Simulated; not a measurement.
# Ba on Zr(0001): change of the work function

Wanted: Δφ(θ) for Ba/Zr(0001), starting from the fcc site.

Method: plane-wave DFT, PBE, built-in PAW, in the first sound run; inputs show where later runs differ.

## (1) The structure

The cell holds 4 atoms: 4 Zr. Its edges and angles: a = 3.230 Å, b = 3.230 Å, c = 25.718 Å, α = 90.0°, β = 90.0°, γ = 60.0°. Vacuum lies along c.

## (2) The clean slab

The bare slab comes first, as the zero from which every change is counted. The two lowest layers are held at bulk places and the upper ones relax. The dipole correction removes the false field that a one-sided slab makes across the periodic vacuum, so each face gets a flat vacuum level of its own.

The input, input.yaml:

```yaml
crystal:
  lattice:
    - [3.23, 0.0, 0.0]
    - [1.615, 2.7972620542, 0.0]
    - [0.0, 0.0, 25.718085]
  atoms:
    - { symbol: Zr, position: [0.6666666667, 0.6666666667, 0.3499482951] }
    - { symbol: Zr, position: [0.0, 0.0, 0.449982765] }
    - { symbol: Zr, position: [0.6666666667, 0.6666666667, 0.550017235] }
    - { symbol: Zr, position: [0.0, 0.0, 0.6500517049] }
kpoints:
  mp_grid: { grid: [11, 11, 1] }
hamiltonian:
  xc: pbe
scf:
  occupations: { method: fermi_dirac, width: 0.1 }
  convergence: { dr2_threshold: 1.0e-08 }
efield:
  axis: 3
  dipole_correction: true
  ramp_position: 0.97
  ramp_width: 0.06
relax:
  f_tol: 0.02
  max_steps: 60
  constraints: [{ sites: [0, 1] }]
output:
  write_potential: true
  write_density: true
  volumetric_format: npy
```

On the command line:

```console
dft run input.yaml --threads 4 --pin off --max-ram 12288MiB --backend cpu --events-out ev --progress --plain --runs-dir out
```

Numbers of over 12 decimals in the logs are rounded to 6 here.

Log:

```text
Engine: dft, aarch64-unknown-linux-gnu
Pseudopotentials: kind: paw
Pseudopotential: Zr, paw, valence charge 12, recommended cutoff 420 eV (normal), Zr.paw
Functional definition: PBE
  parameter kappa = 0.804
  parameter beta = 0.066725
  exchange = pbe_x(kappa = kappa, mu = beta*pi^2/3)
  correlation = pbe_c(beta = beta)
Crystal: 4 atoms, lattice volume = 232.367 Å³
Basis set: ecut = 420 eV, 4609 PW (Γ), exchange–correlation on 48×48×360 points (8 copies of the dense FFT grid, shifted against one another)
Bands: 29, of which v1, the nominal top of the filled ones, is band 24 counted from 1 (23 counted from 0)
Symmetry: 6 space group operations
k-points: 16 of 121 (time reversal used)
Non-local potential: Zr, projectors of the file, l = 0: 3, l = 1: 2, l = 2: 2, l = 3: 2
PAW form: soft (Blöchl's): semilocal exchange-correlation on the pseudo side does not see the compensation charge
PAW one-centre angular grid: Zr, 590 points (default); XC on 64 Gauss nodes
Initial density: superposition of atomic densities (neutral atoms: chi_scale 0, normalization atom), corrected by the library's trained network
Initial wavefunctions: pseudopotential atomic-orbital guess
Functional: x = pbe(κ = 0.804, μ = 0.219515), c = pbe(β = 0.066725)
SCF iter   1: F=—  HF=-16733.554771 eV  |F-HF|=—  |Δ(HF+E_count)|=         —  Δρ=4.50e-3  dr2=5.38e-1  ethr=1.77e-3  p=-0.000 e·Å  D=-3.08e-14 V/Å  ΔV_dip=0.00 eV  dr2_dipole=3.39e-6  V_vac-E_F(+/−)=4.14/4.13 eV  ⟨swp⟩=5.8  Hψ=4491  notcnv=0
efield: sawtooth ramp at fractional position 0.9700 (set: `efield.ramp_position`, or a place that a band, a saddle search or an elastic batch's reference lends), width 0.0600; the density the first Hamiltonian is built on has a dipole p = -0.000 e·Å; the dipole correction subtracts the counter field D = -3.08e-14 V/Å, which shifts the + side's vacuum level by +0.00 eV against the − side's; the planar-averaged density in the ramp window peaks in size at 2.6e-5 e/Å³
automatic band count: the SCF goes on with 34 bands, as 29 were too few: the levels above may hold too much charge
preconditioner: auto → LDOS  [metal: Δε(μ)=0.019 eV  Ē_g=3.165 eV  σ=0.100 eV  W_gap=0.05  n_scr=16 (ndim 8)  ℏωp=9.7 eV  f_vac=0.521  D(μ)=7.10/eV (n_scr^D=48)  β→1.0]
SCF iter   2: F=—  HF=-16733.544664 eV  |F-HF|=—  |Δ(HF+E_count)|=   1.01e-2  Δρ=1.12e-3  dr2=1.20e-2  ethr=1.12e-3  p=0.000 e·Å  D=4.93e-5 V/Å  ΔV_dip=-0.00 eV  dr2_dipole=2.80e-6  V_vac-E_F(+/−)=4.16/4.16 eV  ⟨swp⟩=1.7  Hψ=689  notcnv=0
SCF iter   3: F=—  HF=-16733.545011 eV  |F-HF|=—  |Δ(HF+E_count)|=   3.46e-4  Δρ=3.70e-4  dr2=1.92e-3  ethr=2.49e-5  p=0.000 e·Å  D=1.64e-5 V/Å  ΔV_dip=-0.00 eV  dr2_dipole=1.15e-7  V_vac-E_F(+/−)=4.18/4.18 eV  ⟨swp⟩=1.6  Hψ=632  notcnv=0
SCF iter   4: F=—  HF=-16733.545086 eV  |F-HF|=—  |Δ(HF+E_count)|=   7.50e-5  Δρ=1.21e-4  dr2=6.34e-5  ethr=4.00e-6  p=0.000 e·Å  D=8.03e-6 V/Å  ΔV_dip=-0.00 eV  dr2_dipole=7.47e-10  V_vac-E_F(+/−)=4.18/4.18 eV  ⟨swp⟩=1.4  Hψ=613  notcnv=0
SCF iter   5: F=—  HF=-16733.545104 eV  |F-HF|=—  |Δ(HF+E_count)|=   1.82e-5  Δρ=4.26e-5  dr2=5.20e-6  ethr=1.32e-7  p=0.000 e·Å  D=4.51e-6 V/Å  ΔV_dip=-0.00 eV  dr2_dipole=1.43e-9  V_vac-E_F(+/−)=4.18/4.18 eV  ⟨swp⟩=2.5  Hψ=874  notcnv=0
SCF iter   6: F=—  HF=-16733.544976 eV  |F-HF|=—  |Δ(HF+E_count)|=   1.28e-4  Δρ=1.53e-5  dr2=1.02e-6  ethr=1.08e-8  p=0.000 e·Å  D=2.22e-6 V/Å  ΔV_dip=-0.00 eV  dr2_dipole=8.70e-11  V_vac-E_F(+/−)=4.18/4.18 eV  ⟨swp⟩=2.2  Hψ=861  notcnv=0
SCF iter   7: F=—  HF=-16733.544976 eV  |F-HF|=—  |Δ(HF+E_count)|=   5.43e-7  Δρ=4.93e-6  dr2=7.49e-8  ethr=2.13e-9  p=0.000 e·Å  D=1.14e-6 V/Å  ΔV_dip=-0.00 eV  dr2_dipole=5.96e-12  V_vac-E_F(+/−)=4.18/4.18 eV  ⟨swp⟩=2.0  Hψ=766  notcnv=0
SCF iter   8: F=-16733.544976 eV  HF=-16733.544976 eV  |F-HF|=3.63e-8  |Δ(HF+E_count)|=   8.85e-8  Δρ=1.39e-6  dr2=4.31e-9  ethr=2.08e-11  p=0.000 e·Å  D=5.98e-7 V/Å  ΔV_dip=-0.00 eV  dr2_dipole=2.69e-14  V_vac-E_F(+/−)=4.18/4.18 eV  ⟨swp⟩=9.7  Hψ=3557  notcnv=0
SCF 1 converged in 8 iterations: F = -16733.544976 eV  dr2 = 4.31e-9
  greatest PAW one-centre occupation: 0.996 electrons in one spin orbital (limit 2), on the Zr atom at site 0 (counted from 0), in its partial waves of l = 0
relax step   1: F+E_penalty+E_count = -16733.54497623 eV  Δ(F+E_penalty+E_count) = +0.000e0 eV  max|allowed force component| = 6.182e-1 eV/Å  Δτ_max = 0.0000 Å  (8 SCF iters, accepted)
Bands: 34, of which v1, the nominal top of the filled ones, is band 24 counted from 1 (23 counted from 0)
Initial density: handed on by an earlier stage of this run
Initial wavefunctions: those handed on with the density
SCF iter   1: F=—  HF=-16733.684462 eV  |F-HF|=—  |Δ(HF+E_count)|=         —  Δρ=8.27e-3  dr2=2.96e0  ethr=3.10e-3  p=0.000 e·Å  D=5.42e-7 V/Å  ΔV_dip=-0.00 eV  dr2_dipole=4.74e-1  V_vac-E_F(+/−)=4.17/4.17 eV  ⟨swp⟩=3.7  Hψ=1345  notcnv=0
efield: sawtooth ramp at fractional position 0.9700 (set: `efield.ramp_position`, or a place that a band, a saddle search or an elastic batch's reference lends), width 0.0600; the density the first Hamiltonian is built on has a dipole p = 0.000 e·Å; the dipole correction subtracts the counter field D = 5.42e-7 V/Å, which shifts the + side's vacuum level by -0.00 eV against the − side's; the planar-averaged density in the ramp window peaks in size at 6.5e-7 e/Å³
preconditioner: auto → LDOS  [metal: Δε(μ)=0.020 eV  Ē_g=3.215 eV  σ=0.100 eV  W_gap=0.05  n_scr=16 (ndim 8)  ℏωp=9.7 eV  f_vac=0.524  D(μ)=6.30/eV (n_scr^D=18)  β→1.0]
SCF iter   2: F=—  HF=-16733.584599 eV  |F-HF|=—  |Δ(HF+E_count)|=   9.99e-2  Δρ=4.08e-3  dr2=1.98e-1  ethr=3.10e-3  p=0.006 e·Å  D=5.05e-3 V/Å  ΔV_dip=-0.13 eV  dr2_dipole=2.77e-3  V_vac-E_F(+/−)=4.07/4.20 eV  ⟨swp⟩=2.2  Hψ=914  notcnv=0
SCF iter   3: F=—  HF=-16733.572871 eV  |F-HF|=—  |Δ(HF+E_count)|=   1.17e-2  Δρ=1.72e-3  dr2=3.18e-2  ethr=4.12e-4  p=0.003 e·Å  D=2.20e-3 V/Å  ΔV_dip=-0.06 eV  dr2_dipole=1.11e-3  V_vac-E_F(+/−)=4.14/4.19 eV  ⟨swp⟩=2.0  Hψ=886  notcnv=0
SCF iter   4: F=—  HF=-16733.568128 eV  |F-HF|=—  |Δ(HF+E_count)|=   4.74e-3  Δρ=3.41e-4  dr2=1.49e-3  ethr=6.63e-5  p=0.003 e·Å  D=2.62e-3 V/Å  ΔV_dip=-0.07 eV  dr2_dipole=6.01e-4  V_vac-E_F(+/−)=4.12/4.19 eV  ⟨swp⟩=2.3  Hψ=786  notcnv=0
SCF iter   5: F=—  HF=-16733.568177 eV  |F-HF|=—  |Δ(HF+E_count)|=   4.89e-5  Δρ=8.43e-5  dr2=3.71e-5  ethr=3.10e-6  p=0.003 e·Å  D=2.43e-3 V/Å  ΔV_dip=-0.06 eV  dr2_dipole=2.30e-6  V_vac-E_F(+/−)=4.12/4.19 eV  ⟨swp⟩=1.8  Hψ=764  notcnv=0
[...]
SCF iter   3: F=—  HF=-16733.586018 eV  |F-HF|=—  |Δ(HF+E_count)|=   1.12e-3  Δρ=8.04e-4  dr2=5.99e-3  ethr=4.21e-5  p=0.002 e·Å  D=1.19e-3 V/Å  ΔV_dip=-0.03 eV  dr2_dipole=8.58e-5  V_vac-E_F(+/−)=4.15/4.18 eV  ⟨swp⟩=2.0  Hψ=921  notcnv=0
SCF iter   4: F=—  HF=-16733.584984 eV  |F-HF|=—  |Δ(HF+E_count)|=   1.03e-3  Δρ=1.49e-4  dr2=1.33e-4  ethr=1.25e-5  p=0.001 e·Å  D=7.53e-4 V/Å  ΔV_dip=-0.02 eV  dr2_dipole=8.30e-6  V_vac-E_F(+/−)=4.16/4.18 eV  ⟨swp⟩=2.1  Hψ=717  notcnv=0
SCF iter   5: F=—  HF=-16733.584995 eV  |F-HF|=—  |Δ(HF+E_count)|=   1.11e-5  Δρ=4.96e-5  dr2=1.77e-5  ethr=2.78e-7  p=0.001 e·Å  D=5.34e-4 V/Å  ΔV_dip=-0.01 eV  dr2_dipole=1.90e-8  V_vac-E_F(+/−)=4.17/4.18 eV  ⟨swp⟩=2.0  Hψ=734  notcnv=0
SCF iter   6: F=—  HF=-16733.584990 eV  |F-HF|=—  |Δ(HF+E_count)|=   5.16e-6  Δρ=1.34e-5  dr2=1.28e-6  ethr=3.69e-8  p=0.001 e·Å  D=4.87e-4 V/Å  ΔV_dip=-0.01 eV  dr2_dipole=1.21e-8  V_vac-E_F(+/−)=4.17/4.18 eV  ⟨swp⟩=2.2  Hψ=753  notcnv=0
SCF iter   7: F=—  HF=-16733.584860 eV  |F-HF|=—  |Δ(HF+E_count)|=   1.30e-4  Δρ=3.66e-6  dr2=8.62e-8  ethr=2.67e-9  p=0.001 e·Å  D=4.61e-4 V/Å  ΔV_dip=-0.01 eV  dr2_dipole=2.07e-8  V_vac-E_F(+/−)=4.17/4.18 eV  ⟨swp⟩=2.2  Hψ=826  notcnv=0
SCF iter   8: F=—  HF=-16733.584860 eV  |F-HF|=—  |Δ(HF+E_count)|=   3.13e-8  Δρ=1.38e-6  dr2=1.24e-8  ethr=2.08e-11  p=0.001 e·Å  D=4.60e-4 V/Å  ΔV_dip=-0.01 eV  dr2_dipole=2.78e-9  V_vac-E_F(+/−)=4.17/4.18 eV  ⟨swp⟩=9.6  Hψ=3594  notcnv=0
SCF iter   9: F=-16733.584860 eV  HF=-16733.584860 eV  |F-HF|=1.09e-11  |Δ(HF+E_count)|=   1.08e-8  Δρ=3.20e-7  dr2=6.26e-10  ethr=2.08e-11  p=0.001 e·Å  D=4.60e-4 V/Å  ΔV_dip=-0.01 eV  dr2_dipole=1.33e-11  V_vac-E_F(+/−)=4.17/4.18 eV  ⟨swp⟩=8.4  Hψ=3091  notcnv=0
SCF 3 converged in 9 iterations: F = -16733.584860 eV  dr2 = 6.26e-10
relax step   3: F+E_penalty+E_count = -16733.58485971 eV  Δ(F+E_penalty+E_count) = -1.682e-2 eV  max|allowed force component| = 5.915e-2 eV/Å  Δτ_max = 0.0630 Å  (9 SCF iters, accepted)
SCF iter   1: F=—  HF=-16733.585866 eV  |F-HF|=—  |Δ(HF+E_count)|=         —  Δρ=5.38e-4  dr2=6.58e-3  ethr=3.87e-4  p=0.001 e·Å  D=4.60e-4 V/Å  ΔV_dip=-0.01 eV  dr2_dipole=2.22e-5  V_vac-E_F(+/−)=4.17/4.18 eV  ⟨swp⟩=2.0  Hψ=863  notcnv=0
efield: sawtooth ramp at fractional position 0.9700 (set: `efield.ramp_position`, or a place that a band, a saddle search or an elastic batch's reference lends), width 0.0600; the density the first Hamiltonian is built on has a dipole p = 0.001 e·Å; the dipole correction subtracts the counter field D = 4.60e-4 V/Å, which shifts the + side's vacuum level by -0.01 eV against the − side's; the planar-averaged density in the ramp window peaks in size at 5.6e-7 e/Å³
preconditioner: auto → LDOS  [metal: Δε(μ)=0.067 eV  Ē_g=3.188 eV  σ=0.100 eV  W_gap=0.16  n_scr=16 (ndim 8)  ℏωp=9.7 eV  f_vac=0.523  D(μ)=6.61/eV (n_scr^D=36)  β→1.0]
SCF iter   2: F=—  HF=-16733.585519 eV  |F-HF|=—  |Δ(HF+E_count)|=   3.46e-4  Δρ=3.07e-4  dr2=1.47e-3  ethr=1.37e-5  p=0.001 e·Å  D=1.09e-3 V/Å  ΔV_dip=-0.03 eV  dr2_dipole=2.81e-5  V_vac-E_F(+/−)=4.15/4.18 eV  ⟨swp⟩=2.1  Hψ=759  notcnv=0
SCF iter   3: F=—  HF=-16733.585433 eV  |F-HF|=—  |Δ(HF+E_count)|=   8.60e-5  Δρ=9.32e-5  dr2=7.15e-5  ethr=3.05e-6  p=0.001 e·Å  D=7.66e-4 V/Å  ΔV_dip=-0.02 eV  dr2_dipole=1.21e-6  V_vac-E_F(+/−)=4.16/4.18 eV  ⟨swp⟩=2.1  Hψ=698  notcnv=0
SCF iter   4: F=—  HF=-16733.585417 eV  |F-HF|=—  |Δ(HF+E_count)|=   1.63e-5  Δρ=2.69e-5  dr2=2.79e-6  ethr=1.49e-7  p=0.001 e·Å  D=7.54e-4 V/Å  ΔV_dip=-0.02 eV  dr2_dipole=2.11e-10  V_vac-E_F(+/−)=4.16/4.18 eV  ⟨swp⟩=2.0  Hψ=895  notcnv=0
SCF iter   5: F=—  HF=-16733.585287 eV  |F-HF|=—  |Δ(HF+E_count)|=   1.30e-4  Δρ=6.89e-6  dr2=3.47e-7  ethr=5.82e-9  p=0.001 e·Å  D=7.14e-4 V/Å  ΔV_dip=-0.02 eV  dr2_dipole=1.13e-10  V_vac-E_F(+/−)=4.16/4.18 eV  ⟨swp⟩=2.2  Hψ=784  notcnv=0
SCF iter   6: F=—  HF=-16733.585287 eV  |F-HF|=—  |Δ(HF+E_count)|=   1.13e-7  Δρ=2.68e-6  dr2=7.62e-8  ethr=7.23e-10  p=0.001 e·Å  D=6.86e-4 V/Å  ΔV_dip=-0.02 eV  dr2_dipole=3.94e-9  V_vac-E_F(+/−)=4.16/4.18 eV  ⟨swp⟩=2.6  Hψ=883  notcnv=0
SCF iter   7: F=-16733.585287 eV  HF=-16733.585287 eV  |F-HF|=6.29e-10  |Δ(HF+E_count)|=   7.43e-9  Δρ=1.11e-6  dr2=8.29e-9  ethr=2.08e-11  p=0.001 e·Å  D=6.67e-4 V/Å  ΔV_dip=-0.02 eV  dr2_dipole=1.07e-9  V_vac-E_F(+/−)=4.17/4.18 eV  ⟨swp⟩=6.9  Hψ=3584  notcnv=0
SCF 4 converged in 7 iterations: F = -16733.585287 eV  dr2 = 8.29e-9
relax step   4: F+E_penalty+E_count = -16733.58528726 eV  Δ(F+E_penalty+E_count) = -4.275e-4 eV  max|allowed force component| = 7.703e-3 eV/Å  Δτ_max = 0.0131 Å  (7 SCF iters, accepted)
NSCF: frozen V_eff on 16 k-points
the band table was solved once a step of the walk had ended and its energy, with any forces and stress, was formed, with the checks that follow a solve (2456 applications of the Hamiltonian). They found nothing against the state; the energy, forces and stress were not computed again (output.eigenvalues in the input reference)
WARN: The output density's exchange-correlation potential varies sharply where the density is thin. Do not read a vacuum level from v_tot or v_xc, or from such a field of the output density. On a cell that repeats whose density bears no net charge and no dipole along the vacuum's axis use v_es (v_loc + v_h of the components); under efield.dipole_correction with no amplitude use v_es + v_field, which holds any externa [...]
SCF converged after 7 iterations
Free energy (F): -16733.585287 eV
Harris-Foulkes:  -16733.585287 eV  (|F-HF|=6.29e-10)
Internal energy: -16733.368324 eV  (E = F + TS)
E sigma→0 (E₀):  -16733.476806 eV
Entropy (-TS):   -0.216963 eV (-54.241 meV/atom)
Fermi energy:    3.217433 eV
Dipole field:    D = 0.000626 V/Å  (p = 0.000804 e·Å, saw-weighted, corrected)
Work function:   Φ+ = 4.1661 eV   Φ− = 4.1822 eV
Levels:          The Fermi level and band energies are counted from a zero that moves with the ramp; work functions are not
--- Per-component energies (eV) ---
  E_band       = -903.779155
  E_kinetic    = 1326.057638
  E_local      = -39090.093251  (includes V_loc(G=0)·N_el)
  E_nonlocal   = 323.557454
  E_hartree    = 18808.902762
  E_xc         = -642.858457
  E_vxc        = -758.633838  (∫ρ·V_xc dr)
  E_paw        = -11816.665826  (= ΣΔE_a)
  E_vpaw       = -322.473049  (= ΣTr[D̂ρ^β])
  E_aug_tail   = 0.000098  (compensation charges beyond the density's cutoff)
  E_efield     = 0.000000  (sawtooth field / dipole correction)
  E_vefield    = -0.000458  (∫n·V_field dr)
  E_ewald      = 14357.731257
  E_smearing   = -0.216963  (= −TS)
  E_closure    = 0.000000  (closes the sum)
  Σ components = -16733.585287   (vs F -16733.585287, Δ=0.00e0)
--- Forces (eV/Å), atoms counted from 1 ---
  atom   1  Zr     0.00000000    -0.00000000     0.46037742
  atom   2  Zr    -0.00000000     0.00000000    -0.45826544
  atom   3  Zr     0.00000000    -0.00000000    -0.00770255
  atom   4  Zr    -0.00000000     0.00000000     0.00559635
  max |Σ_I F_I| component: 5.78e-6 eV/Å
--- Band table (eV; the first three rows and the last of 16) ---
  k-point 0: bands = [... 20 lower, 2.9746, 3.2786, 3.7894, 3.8600, 3.9934, 3.9934, 4.0847, 4.0847, ... 6 higher]
  k-point 1: bands = [... 20 lower, 2.8584, 3.2471, 3.5268, 3.5933, 3.8225, 3.9566, 4.1668, 4.1967, ... 6 higher]
  k-point 2: bands = [... 20 lower, 2.4999, 2.8384, 2.9873, 3.2796, 3.4361, 3.6367, 4.0299, 4.2494, ... 6 higher]
  k-point 15: bands = [... 20 lower, 2.0280, 2.4502, 2.5587, 3.0569, 3.1628, 3.4868, 3.4889, 3.6003, ... 6 higher]
--- Relaxed structure (4 steps of the walk, 4 accepted, 0 SCFs on fresh bases) ---
  F+E_penalty+E_count = -16733.58528726 eV   max|allowed force component| = 7.703e-3 eV/Å
  atoms:
    - { symbol: Zr, position: [0.666667, 0.666667, 0.3499482951] }
    - { symbol: Zr, position: [0.0, 0.0, 0.449982765] }
    - { symbol: Zr, position: [0.666667, 0.666667, 0.553858] }
    - { symbol: Zr, position: [-1.4828691324855224e-18, -5.00276078563729e-19, 0.648581] }
```

Run time: 13 s. Hardware: 4 threads of Arm Neoverse V1, shared host; peak memory 0.56 GiB.

The steps of the relaxation:

```tsv
step	energy less that of the first step (eV)	largest force component (eV/Å)
1	0.0000	0.6182
2	-0.0231	0.4879
3	-0.0399	0.0591
4	-0.0403	0.0077
```

The run keeps the 6 symmetry operations that it works with, so distortions that break them were not tested.

The atoms that moved most (Å):

```tsv
atom	dx	dy	dz	length
Zr3	0.000	0.000	0.099	0.099
Zr4	0.000	0.000	-0.038	0.038
```

Final coordinates:

```cif
data_structure
_symmetry_space_group_name_H-M 'P 1'
_symmetry_Int_Tables_number 1
_cell_length_a 3.2300
_cell_length_b 3.2300
_cell_length_c 25.7181
_cell_angle_alpha 90.000
_cell_angle_beta 90.000
_cell_angle_gamma 60.000
_cell_volume 232.37
loop_
_atom_site_label
_atom_site_type_symbol
_atom_site_fract_x
_atom_site_fract_y
_atom_site_fract_z
_atom_site_occupancy
Zr1 Zr 0.66667 0.66667 0.34995 1
Zr2 Zr 0.00000 0.00000 0.44998 1
Zr3 Zr 0.66667 0.66667 0.55386 1
Zr4 Zr 0.00000 0.00000 0.64858 1
```

Numbers from this step:

```
energy at zero smearing   : -16733.4768 eV
work function, upper face : 4.166 eV
dipole along the normal   : 8.04e-4 e·Å
```

Running mean over 2.573 Å of the planar mean; the ramp of the sawtooth is left out. The electron's electrostatic potential energy less the Fermi level by z:

z (Å), electron's electrostatic potential energy less the Fermi level (eV) and a bar from the least value:
```
      3.5       4.18 ##############################
      4.0       4.18 ##############################
      4.5       4.17 ##############################
      5.0       4.15 ##############################
      5.5       4.09 ##############################
      6.0       3.92 #############################
      6.5       3.44 ############################
      7.0       2.15 ##########################
      7.5      -1.00 ###################
      8.0      -5.13 #########
      8.5      -7.73 ####
      9.0      -8.45 ##
      9.5      -8.43 ##
     10.0      -8.32 ##
     10.5      -8.28 ##
     11.0      -8.29 ##
     11.5      -8.28 ##
     12.0      -8.16 ###
     12.5      -7.78 ####
     13.0      -7.60 ####
     13.5      -7.91 ###
     14.0      -8.24 ##
     14.5      -8.51 ##
     15.0      -9.04 #
     15.5      -9.36 
     16.0      -9.04 #
     16.5      -8.65 ##
     17.0      -8.17 ###
     17.5      -6.32 #######
     18.0      -2.51 ###############
     18.5       1.23 #######################
     19.0       3.10 ############################
     19.5       3.78 #############################
     20.0       4.04 ##############################
     20.5       4.12 ##############################
     21.0       4.15 ##############################
     21.5       4.16 ##############################
     22.0       4.16 ##############################
     22.5       4.16 ##############################
```

The relaxation took 4 steps and lowered the energy by 0.040 eV; the largest force on the free atoms ends at 0.0077 eV/Å.

The work function of the upper face is 4.17 eV.

[end of part 1 of 5]

[Logs are printed without paths, hosts, clocks, repeated set-up lines and the standing remarks that a program may print on its own settings, such as how far it seeks lower states.]

[Hosts, paths, dates, database ids (printed as entryN), source tags and the programs' standing remarks are cut or masked in the printed files.]

[Maps of the electrostatic potential energy from the program leave out the sawtooth potential of an applied field or a dipole correction, so their vacuum need not be flat; planar profiles and work functions include it.]
